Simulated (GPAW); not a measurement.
Computed results, one entry a study.

```
! title: Work function of bismuthene monolayer at several levels
! method: GPAW, PAW setups; slab in vacuum (and 2 further levels or steps)
! program: GPAW 26.7.0
! settings of one run: mode pw, cutoff 400 eV, PBE, k mesh (9, 9), fermi-dirac smearing, smearing width 0.05 eV, nbands 160, dipole on, probe 5.8 Å, vac 8 Å
! cost: 10 runs, 4.6 min in all on 1 thread of Intel Xeon Platinum 8488C (Sapphire Rapids), shared host (the runs of this entry)
! notes: The slab is only 1.7 Å thick between its outer nuclei, so the values belong to this film more than to the surface of the bulk metal. The layer’s cell and atoms come from the relaxation; spin-orbit coupling and temperature are left out.
! work function, both faces: 3.88 eV
! dipole along the normal: -2.9e-4 e Å
CELL_PARAMETERS angstrom
4.33328 0.00000 0.00000
-2.16664 3.75273 0.00000
0.00000 0.00000 17.72960
ATOMIC_POSITIONS crystal
Bi 0.66667 0.33333 0.45122
Bi 0.33333 0.66667 0.54877
```

[Logs are printed without paths, hosts, clocks, repeated set-up lines and the standing remarks that a program may print on its own settings, such as how far it seeks lower states.]

[Hosts, paths, dates, database ids (printed as entryN), source tags and the programs' standing remarks are cut or masked in the printed files.]
